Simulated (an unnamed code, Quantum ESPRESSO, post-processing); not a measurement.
### Ballistic transmission: Sb chain with one bond drawn out by 1.5 Å

The cell holds 8 atoms: 8 Sb. Its edges and angles: a = 7.500 Å, b = 7.500 Å, c = 23.500 Å, α = 90.0°, β = 90.0°, γ = 90.0°. Regions: left lead, 4 atoms (4 Sb); right lead, 4 atoms (4 Sb). Vacuum lies along a and b. The structure is stacked along c, and the current runs across the ab planes.

```xyz
8
Lattice="7.5000 0.0000 0.0000 0.0000 7.5000 0.0000 0.0000 0.0000 23.5000" Properties=species:S:1:pos:R:3
Sb    3.7500    3.7500    0.0000
Sb    3.7500    3.7500    2.7500
Sb    3.7500    3.7500    5.5000
Sb    3.7500    3.7500    8.2500
Sb    3.7500    3.7500   12.5000
Sb    3.7500    3.7500   15.2500
Sb    3.7500    3.7500   18.0000
Sb    3.7500    3.7500   20.7500
```

| Item | Value |
| --- | --- |
| method | plane-wave DFT, PBE, GBRV ultrasoft pseudopotentials (and 3 further levels or steps) |
| program | Quantum ESPRESSO 7.5, the unnamed code and post-processing |
| settings of one run | cutoff 34 Ry, smearing, Marzari-Vanderbilt smearing, smearing width 0.01 Ry, SCF threshold 1.00e-7 Ry, gbrv-pbe-1.5 potentials, 1×1×3 k-mesh, mpi ranks 2, pools 1, omp threads 1 |
| notes | pwcond’s lead, cut out of the junction cell, has fewer channels than the unnamed code’s near -0.4 eV, so its T is in doubt there. The geometry is as built, not relaxed, and the leads are short. |
| conductance from T at the Fermi level, a cell (G₀ = 2e²/h) | 0.438 G₀ |
| lead channels per spin | 3.00 |
| the same conductance by the unnamed code | 0.439 G₀ |

The junction conducts 0.438 G₀ a cell at the Fermi level (PBE, GBRV ultrasoft). At the Fermi level the junction passes 15 % of what the leads offer.

Wall times in the study that this comes from, which may hold more runs than are used here (PBE, Sb, 8 atoms), on shared hosts:

| program | run | k-mesh | cutoff | hardware | wall time |
| --- | --- | --- | --- | --- | --- |
| unnamed code | SCF and transmission | 1×1×4 | 420 eV | 2 threads of Arm Neoverse V1 | 46 s |

Each time is that of one step. Some steps read the files of earlier runs, which need not all be listed here.

[Logs are printed without paths, hosts, clocks, repeated set-up lines and the standing remarks that a program may print on its own settings, such as how far it seeks lower states.]

[Hosts, paths, dates, database ids (printed as entryN), source tags and the programs' standing remarks are cut or masked in the printed files.]

[Maps of the electrostatic potential energy from the unnamed code leave out the sawtooth potential of an applied field or a dipole correction, so their vacuum need not be flat; planar profiles and work functions include it.]
